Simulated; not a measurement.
# 1T-NiSe2 monolayer in a perpendicular field, part 2 of 2

What dipole does a perpendicular field induce in the 1T-NiSe2 monolayer, and does the gap follow? A positive field points along +c.

Plane-wave DFT, PBE-D3(BJ), built-in PAW (set soft_1); PAW set soft_1.

So far. Step 2 (Relaxing the slab): The lattice constant a goes from 3.550 to 3.493 Å.

## 3. Atoms held, field 0

A sawtooth potential applies the field, turning back in the middle of the vacuum. With the dipole correction the typed value is the field outside the slab. The induced dipole is small, so the SCF threshold is tight.

The cell differs from the one that the last finished run ended in (c 35.441 → 20.517 Å).

input.yaml reads:

```yaml
crystal:
  lattice:
    - [3.4929362019, 0.0, 0.0]
    - [-1.7464681009, 3.0249714846, 0.0]
    - [0.0, 0.0, 20.5170819753]
  atoms:
    - { symbol: Se, position: [0.6666666667, 0.3333333333, 0.4386588702] }
    - { symbol: Ni, position: [0.0, 0.0, 0.5] }
    - { symbol: Se, position: [0.3333333333, 0.6666666667, 0.5613411298] }
kpoints:
  mp_grid: { grid: [18, 18, 1] }
  band_path:
    path: [[0, 0, 0], [0.5, 0, 0], [0.33333333, 0.33333333, 0], [0, 0, 0]]
    npoints: 16
hamiltonian:
  xc: pbe
  dispersion: d3bj
  pseudopotentials: { kind: paw, paw: { folder: soft_1 } }
scf:
  occupations: { method: fermi_dirac, width: 0.02585 }
  convergence: { dr2_threshold: 1.0e-10 }
efield:
  axis: 3
  dipole_correction: true
  ramp_position: 0.97
  ramp_width: 0.06
  amplitude: 0
output:
  dos: { projected: true, e_range: [-6, 5] }
  write_potential: true
  write_density: true
  volumetric_format: npy
  elf: true
```

The run is started by

```
$ dft run input.yaml --threads 2 --pin off --max-ram 3072MiB --backend cpu --events-out ev --progress --plain --runs-dir out
```

Numbers of over 12 decimals in the logs are rounded to 6 here.

Log:

```text
[...]
Crystal: 3 atoms, lattice volume = 216.784 Å³
Basis set: ecut = 420 eV, 4239 PW (Γ)
Bands: 30, of which v1, the nominal top of the filled ones, is band 25 counted from 1 (24 counted from 0)
Symmetry: 6 space group operations
k-points: 37 of 324 (time reversal used)
[...]
SCF iter   1: F=—  HF=-16780.446910 eV  |F-HF|=—  |Δ(HF+E_count)|=         —  Δρ=5.78e-2  dr2=8.52e0  ethr=3.10e-3  p=0.000 e·Å  D=4.69e-14 V/Å  ΔV_dip=-0.00 eV  dr2_dipole=4.79e-8  V_vac-E_F(+/−)=6.22/6.22 eV  ⟨swp⟩=10.0  Hψ=5725  notcnv=0
efield: sawtooth ramp at fractional position 0.9700 (set: `efield.ramp_position`, or a place that a band, a saddle search or an elastic batch's reference lends), width 0.0600; the density the first Hamiltonian is built on has a dipole p = 0.000 e·Å; the dipole correction subtracts the counter field D = 4.69e-14 V/Å, which shifts the + side's vacuum level by -0.00 eV against the − side's; the planar-averaged density in the ramp window peaks in size at 1.0e-5 e/Å³
[...]
SCF iter   2: F=—  HF=-16779.538127 eV  |F-HF|=—  |Δ(HF+E_count)|=   9.09e-1  Δρ=4.23e-2  dr2=2.96e0  ethr=3.10e-3  p=0.000 e·Å  D=2.61e-5 V/Å  ΔV_dip=-0.00 eV  dr2_dipole=3.54e-8  V_vac-E_F(+/−)=4.79/4.79 eV  ⟨swp⟩=3.7  Hψ=2117  notcnv=0  defer=4
[...]
SCF iter  13: F=-16779.420946 eV  HF=-16779.420946 eV  |F-HF|=6.18e-11  |Δ(HF+E_count)|=  7.64e-11  Δρ=5.66e-8  dr2=1.35e-11  ethr=1.00e-12  p=-0.000 e·Å  D=-1.70e-7 V/Å  ΔV_dip=0.00 eV  dr2_dipole=3.66e-14  V_vac-E_F(+/−)=4.87/4.87 eV  ⟨swp⟩=5.6  Hψ=3798  notcnv=0
SCF 1 converged in 13 iterations: F = -16779.420946 eV  dr2 = 1.35e-11
[...]
NSCF: frozen V_eff on 49 k-points
efield: sawtooth ramp at fractional position 0.9700 (kept from the solve that this one continues, or follows in the run), width 0.0600; the density the first Hamiltonian is built on has a dipole p = -0.000 e·Å; the dipole correction subtracts the counter field D = -1.70e-7 V/Å, which shifts the + side's vacuum level by +0.00 eV against the − side's; the planar-averaged density in the ramp window peaks in size at 1.3e-5 e/Å³
WARN: The output density's exchange-correlation potential varies sharply where the density is thin. Do not read a vacuum level from v_tot or v_xc, or from such a field of the output density. On a cell that repeats whose density bears no net charge and no dipole along the vacuum's axis use v_es (v_loc + v_h of the components); under efield.dipole_correction with no amplitude use v_es + v_field, which holds any externa [...]
SCF converged after 13 iterations
Free energy (F): -16779.420946 eV
[...]
Internal energy: -16779.419913 eV  (E = F + TS)
E sigma→0 (E₀):  -16779.420430 eV
Entropy (-TS):   -0.001033 eV (-0.344 meV/atom)
Fermi energy:    -0.787865 eV
Dipole field:    D = 0.000000 V/Å  (p = 0.000000 e·Å, saw-weighted, corrected)
Work function:   Φ+ = 4.8698 eV   Φ− = 4.8698 eV
Levels:          The Fermi level and band energies are counted from a zero that moves with the ramp; work functions are not
[...]
--- Band table (eV; the first three rows and the last of 37) ---
  k-point 0: bands = [... 21 lower, -2.6116, -1.8950, -0.8092, -0.8092, 0.7451, 0.7451, 3.3578, 3.7353, ... 1 higher]
  k-point 1: bands = [... 21 lower, -2.6458, -1.8338, -1.0065, -0.8635, 0.5431, 0.7231, 3.4321, 3.7846, ... 1 higher]
  k-point 2: bands = [... 21 lower, -2.7570, -1.6879, -1.4288, -1.0226, 0.0611, 0.6711, 3.6236, 3.9166, ... 1 higher]
  k-point 36: bands = [... 21 lower, -4.0429, -3.2458, -2.5722, -2.5722, -0.4101, -0.4101, 5.1059, 6.8018, ... 1 higher]
```

The job ended after 26 s (2 threads of Arm Neoverse V1, shared host; peak memory 0.57 GiB; 52 s of CPU time).

Numbers from this step:

| Item | Value |
| --- | --- |
| energy at zero smearing | -16779.4204 eV |
| dipole along the normal | 9.26e-8 e·Å |
| gap along the path | 0.08716 eV |
| smallest direct gap along the path | 0.7510 eV |
| ionisation energy, upper face | 4.891 eV |
| electron affinity, upper face | 4.804 eV |
| gap, the smaller of path and mesh | 0.08716 eV |

Running mean over a fixed 2.7 Å (it still follows the layers) of the planar mean; the ramp of the sawtooth is left out. Table of electron's electrostatic potential energy less the Fermi level by z:

```tsv
z (Å)	electron's electrostatic potential energy less the Fermi level (eV)
2.85	4.87
3.28	4.87
3.70	4.87
3.99	4.87
4.42	4.87
4.84	4.87
5.27	4.86
5.70	4.85
5.98	4.82
6.41	4.70
6.84	4.29
7.27	3.24
7.69	2.03
8.12	0.606
8.41	-0.610
8.83	-2.20
9.26	-3.54
9.69	-4.75
10.12	-5.02
10.40	-5.02
10.83	-4.75
11.26	-3.54
11.68	-2.20
12.11	-0.610
12.40	0.606
12.82	2.03
13.25	3.24
13.68	4.29
14.11	4.70
14.53	4.82
14.82	4.85
15.25	4.86
15.67	4.87
16.10	4.87
16.53	4.87
16.81	4.87
17.24	4.87
17.67	4.87
```

The density of states has structure finer than the step of the table below, so its rows give means over 0.25 eV, whole bins alone (the curve runs from -6 to 2.05 eV). Peaks (eV: height): -5.010: 8.72, -4.100: 8.87, -3.930: 14.8, -3.740: 7.52, -2.310: 19.4, -2.030: 7.50, 0.810: 7.70.

The density of states by energy, zero at the Fermi level of the run, which the smearing sets inside the gap; means over each step:

```tsv
energy (eV)	density of states (states/eV a cell)
-5.75	1.53
-5.50	0.835
-5.25	1.96
-5.00	5.68
-4.75	2.85
-4.50	1.07
-4.25	2.05
-4.00	6.97
-3.75	4.59
-3.50	2.67
-3.25	2.72
-3.00	2.97
-2.75	3.12
-2.50	3.61
-2.25	7.05
-2.00	5.20
-1.75	3.80
-1.50	3.00
-1.25	2.26
-1.00	2.18
-0.75	2.21
-0.50	1.13
-0.25	0.511
0.00	0.404
0.25	3.21
0.50	2.73
0.75	4.15
1.00	2.47
1.25	2.58
1.50	0.518
1.75	0
```

Projected DOS per atom over height of the atomic layer and energy from the Fermi level. Layers: Se Ni Se from below.

Values in states/eV, 22 rows by 3 columns, each cell a mean:
```
0.00 0.00 0.00
0.17 0.11 0.17
0.88 0.59 0.88
1.33 1.06 1.33
1.03 0.91 1.03
0.45 0.41 0.45
0.24 0.05 0.24
0.76 0.18 0.76
0.79 0.55 0.79
0.70 1.24 0.70
0.77 2.40 0.77
0.77 3.92 0.77
0.52 3.64 0.52
0.50 2.24 0.50
0.53 1.57 0.53
0.84 1.90 0.84
1.08 3.29 1.08
0.32 0.75 0.32
0.92 0.84 0.92
1.81 1.04 1.81
0.32 0.23 0.32
0.51 0.38 0.51
```
Columns: height of the atomic layer (Å) from 9 to 11.5; rows upwards: energy from the Fermi level (eV) from -5.96 to 2.05.

The electronic bands at the labelled points (eV, zero at the Fermi level of the run, which the smearing sets inside the gap):

```tsv
point	band 22	band 23	band 24	band 25	band 26	band 27	band 28	band 29
Γ	-1.82	-1.11	-0.02	-0.02	1.53	1.53	4.15	4.52
halfway	-2.32	-1.53	-0.96	-0.91	0.13	1.34	5.01	5.35
M	-2.41	-2.35	-2.20	-2.15	0.82	1.28	4.31	6.05
halfway	-2.66	-2.38	-1.93	-1.75	0.47	0.76	5.38	7.08
K	-3.25	-2.46	-1.78	-1.78	0.38	0.38	5.89	7.59
halfway	-2.32	-1.63	-1.60	-0.71	0.39	0.69	5.48	5.54
Γ	-1.82	-1.11	-0.02	-0.02	1.53	1.53	4.15	4.52
```

Electrostatic potential energy in the ca plane at fractional y = 0.000, with atoms of Ni within 0.2 Å of it. With pseudopotentials it is smooth inside the atoms' cores, unlike the true potential.

Values in eV, 5 rows by 16 columns, each cell a mean:
```
  4   4   4   4   4   4   3  -1 -13 -10   2   4   4   4   4   4
  4   4   4   4   4   4   2  -3  -4  -3  -1   3   4   4   4   4
  4   4   4   4   4   4   1  -6  -1  -3  -4   3   4   4   4   4
  4   4   4   4   4   4   3  -1  -8  -5   0   3   4   4   4   4
  4   4   4   4   4   4   3  -1 -10 -11   2   4   4   4   4   4
```
Columns run along c (16.0 Å, from fractional 0.08 to 0.86 of the cell; values clipped at the 3rd and 97th percentile), rows up along a (3.5 Å). Atoms in or near the plane, at fractional coordinates: Ni at (0.50, 0.00).

Valence density in the ca plane at fractional y = 0.000, with atoms of Ni within 0.2 Å of it. It is the smooth field of the valence electrons, not physical close to the nuclei.

Ten steps, logarithmic in the rise over the least value, from '0' (0 e/Å³) to '9' (43 e/Å³), each cell a mean:
```
00000000000000000000014886200000000000000000
00000000000000000000012342100000000000000000
00000000000000000000111111110000000000000000
00000000000000000001111001111000000000000000
00000000000000000001111001111000000000000000
00000000000000000001111111111000000000000000
00000000000000000000011221110000000000000000
00000000000000000000013664100000000000000000
00000000000000000000015997200000000000000000
```
Columns run along c (16.0 Å, from fractional 0.08 to 0.86 of the cell), rows up along a (3.5 Å). Atoms in or near the plane, at fractional coordinates: Ni at (0.50, 0.00).

ELF in the ca plane at fractional y = 0.000, with atoms of Ni within 0.2 Å of it. It is the smooth field of the valence electrons, not physical close to the nuclei.

Ten even steps from '0' (0.00) to '9' (0.94), each cell a mean:
```
00000000000000000001112784111000000000000000
00000000000000000112321221233210000000000000
00000000000000001356663213566542100000000000
00000000000000013577765324677764210000000000
00000000000000024677765324677765210000000000
00000000000000012466765224677653100000000000
00000000000000000234542112354321000000000000
00000000000000000011222452122100000000000000
00000000000000000001113995211000000000000000
```
Columns run along c (16.0 Å, from fractional 0.08 to 0.86 of the cell), rows up along a (3.5 Å). Atoms in or near the plane, at fractional coordinates: Ni at (0.50, 0.00).

The gap is 0.09 eV, with the valence edge 4.89 eV and the conduction edge 4.80 eV under the upper vacuum level.

## 4. Atoms held, field 0.1 V/Å

Edit input.yaml of step 3 so:

```diff
@@ -24,7 +24,6 @@
   dipole_correction: true
-  ramp_position: 0.97
-  ramp_width: 0.06
-  amplitude: 0
+  ramp_position: 0.9464
+  ramp_width: 0.1072
+  amplitude: 0.1
 output:
-  dos: { projected: true, e_range: [-6, 5] }
   write_potential: true
@@ -32,2 +31 @@
   volumetric_format: npy
-  elf: true
```

Log:

```text
[...]
Crystal: 3 atoms, lattice volume = 216.784 Å³
Basis set: ecut = 420 eV, 4239 PW (Γ)
Bands: 30, of which v1, the nominal top of the filled ones, is band 25 counted from 1 (24 counted from 0)
Symmetry: 6 space group operations
k-points: 37 of 324 (time reversal used)
[...]
k-point 0: bands = [... 21 lower, -2.6123, -1.8957, -0.8099, -0.8099, 0.7445, 0.7445, 3.2464, 3.8032, ... 1 higher]
  k-point 1: bands = [... 21 lower, -2.6465, -1.8345, -1.0071, -0.8641, 0.5424, 0.7225, 3.3126, 3.8639, ... 1 higher]
  k-point 2: bands = [... 21 lower, -2.7577, -1.6887, -1.4293, -1.0232, 0.0605, 0.6705, 3.4866, 4.0192, ... 1 higher]
  k-point 36: bands = [... 21 lower, -4.0435, -3.2465, -2.5744, -2.5712, -0.4109, -0.4105, 5.1046, 6.7689, ... 1 higher]
[key lines of the parts left out:]
SCF converged after 14 iterations
Free energy (F): -16779.422393 eV
Fermi energy:    -0.788510 eV
Dipole field:    D = 0.024151 V/Å  (p = 0.028934 e·Å, saw-weighted, corrected)
```

The job ended after 27 s (2 threads; peak memory 0.54 GiB).

The dipole is 0.0289 e·Å, and the gap 0.087 eV.

## 5. Single point, field -0.1 V/Å

Edit input.yaml of step 4 so:

```diff
@@ -26,3 +26,3 @@
   ramp_width: 0.1072
-  amplitude: 0.1
+  amplitude: -0.1
 output:
```

Log:

```text
[...]
Crystal: 3 atoms, lattice volume = 216.784 Å³
Basis set: ecut = 420 eV, 4239 PW (Γ)
Bands: 30, of which v1, the nominal top of the filled ones, is band 25 counted from 1 (24 counted from 0)
Symmetry: 6 space group operations
k-points: 37 of 324 (time reversal used)
[...]
k-point 0: bands = [... 21 lower, -2.6123, -1.8957, -0.8099, -0.8099, 0.7445, 0.7445, 3.2464, 3.8032, ... 1 higher]
  k-point 1: bands = [... 21 lower, -2.6465, -1.8345, -1.0071, -0.8641, 0.5424, 0.7225, 3.3126, 3.8639, ... 1 higher]
  k-point 2: bands = [... 21 lower, -2.7577, -1.6887, -1.4293, -1.0232, 0.0605, 0.6705, 3.4866, 4.0192, ... 1 higher]
  k-point 36: bands = [... 21 lower, -4.0435, -3.2465, -2.5744, -2.5712, -0.4109, -0.4105, 5.1046, 6.7689, ... 1 higher]
[key lines of the parts left out:]
SCF converged after 14 iterations
Free energy (F): -16779.422393 eV
Fermi energy:    -0.788509 eV
Dipole field:    D = -0.024151 V/Å  (p = -0.028934 e·Å, saw-weighted, corrected)
```

Run time: 27 s. Hardware: 2 threads; peak memory 0.54 GiB; 53 s of CPU time.

The dipole is -0.0289 e·Å, and the gap 0.087 eV.

## 6. Response, atoms held

This step: plane-wave DFT, PBE-D3(BJ), built-in PAW (set soft_1); response to a field along the normal, atoms held; PAW set soft_1.

The dipoles give the slope, and the difference of two potentials shows where the field is screened.

This step gave:

```yaml
equivalent_conductor_thickness_p_eps_0ae: 4.955 Å
distance_between_the_outer_atoms: 2.517 Å
```

The dipole of the cell by applied field:

```tsv
applied field (V/Å)	dipole of the cell (e·Å)
-0.1000	-0.0289
0.0000	9.3e-8
0.1000	0.0289
```

Local field over the applied field, running mean. From the potentials at -0.1 and 0.1 V/Å; running mean over 2.5 Å. Local field over applied field against z:

```tsv
z (Å)	local field over applied field
4.13	0.999
4.42	0.998
4.84	0.995
5.13	0.991
5.41	0.984
5.84	0.965
6.13	0.941
6.41	0.904
6.84	0.815
7.12	0.733
7.41	0.639
7.84	0.489
8.12	0.389
8.41	0.291
8.83	0.164
9.12	0.0995
9.40	0.0543
9.83	0.0181
10.12	0.00899
10.40	0.00898
10.69	0.0181
11.11	0.0543
11.40	0.0995
11.68	0.164
12.11	0.291
12.40	0.389
12.68	0.489
13.11	0.639
13.39	0.733
13.68	0.815
14.11	0.904
14.39	0.941
14.68	0.965
15.10	0.984
15.39	0.991
15.67	0.995
16.10	0.998
16.39	0.999
```

Electrons, planar mean, per unit field. The induced electron density by z:

```tsv
z (Å)	induced electron density (e/Å³ per V/Å)
4.5	1.2e-5
5.0	3.3e-5
5.5	9.1e-5
6.0	2.3e-4
6.5	5.8e-4
7.0	0.00133
7.5	0.00264
8.0	0.00344
8.5	0.00162
9.0	7.5e-4
9.5	4.9e-4
10.0	-1.1e-4
10.5	1.0e-4
11.0	-4.7e-4
11.5	-7.3e-4
12.0	-0.00155
12.5	-0.00341
13.0	-0.00269
13.5	-0.00137
14.0	-5.9e-4
14.5	-2.4e-4
15.0	-9.3e-5
15.5	-3.4e-5
16.0	-1.2e-5
```

The smaller of the gaps on the path and on the k-mesh, counted as 0 under 0.03 eV. The gap stays at 0.0872 eV for applied field from -0.1 to 0.1 V/Å.

By hand: between -0.1 and 0.1 V/Å the dipole changes by 0.05787 e·Å, a slope of 0.2893 e·Å²/V. A perfect conductor of thickness t has p = ε₀AEt, so t = 180.95 × 0.2893 / 10.566 = 4.96 Å (e/ε₀ = 180.95 V·Å, A in Å²).

The induced dipole is that of a conductor 4.96 Å thick.

## 7. Results

| Item | Value |
| --- | --- |
| gap without field | 0.0872 eV |
| ionisation energy, upper face | 4.89 eV |
| electron affinity, upper face | 4.80 eV |
| equivalent conductor thickness, atoms held | 4.96 Å |

What this shows: The induced dipole equals that of a perfect conductor 4.96 Å thick, while the outer atoms lie 2.52 Å apart; an out-of-plane ε follows only once a thickness t is chosen, by 1 − 1/ε = 4.96 Å / t. The gap stays within 0.01 eV of 0.09 eV over the fields run, up to 0.1 V/Å in size. Semilocal functionals give gaps that are too small, and excitons are not included. The main runs have no spin polarisation; a magnetic state could lie lower and would change these results. Spin-orbit coupling is left out.

[Logs are printed without paths, hosts, clocks, repeated set-up lines and the standing remarks that a program may print on its own settings, such as how far it seeks lower states.]

[Hosts, paths, dates, database ids (printed as entryN), source tags and the programs' standing remarks are cut or masked in the printed files.]

[Maps of the electrostatic potential energy from the program leave out the sawtooth potential of an applied field or a dipole correction, so their vacuum need not be flat; planar profiles and work functions include it.]

[The density of states shown here was stored with 400 of the rows of the run's finer table, so its peaks can read low, often by over a quarter, or be missed, and its means over a window can be off by a tenth or more.]
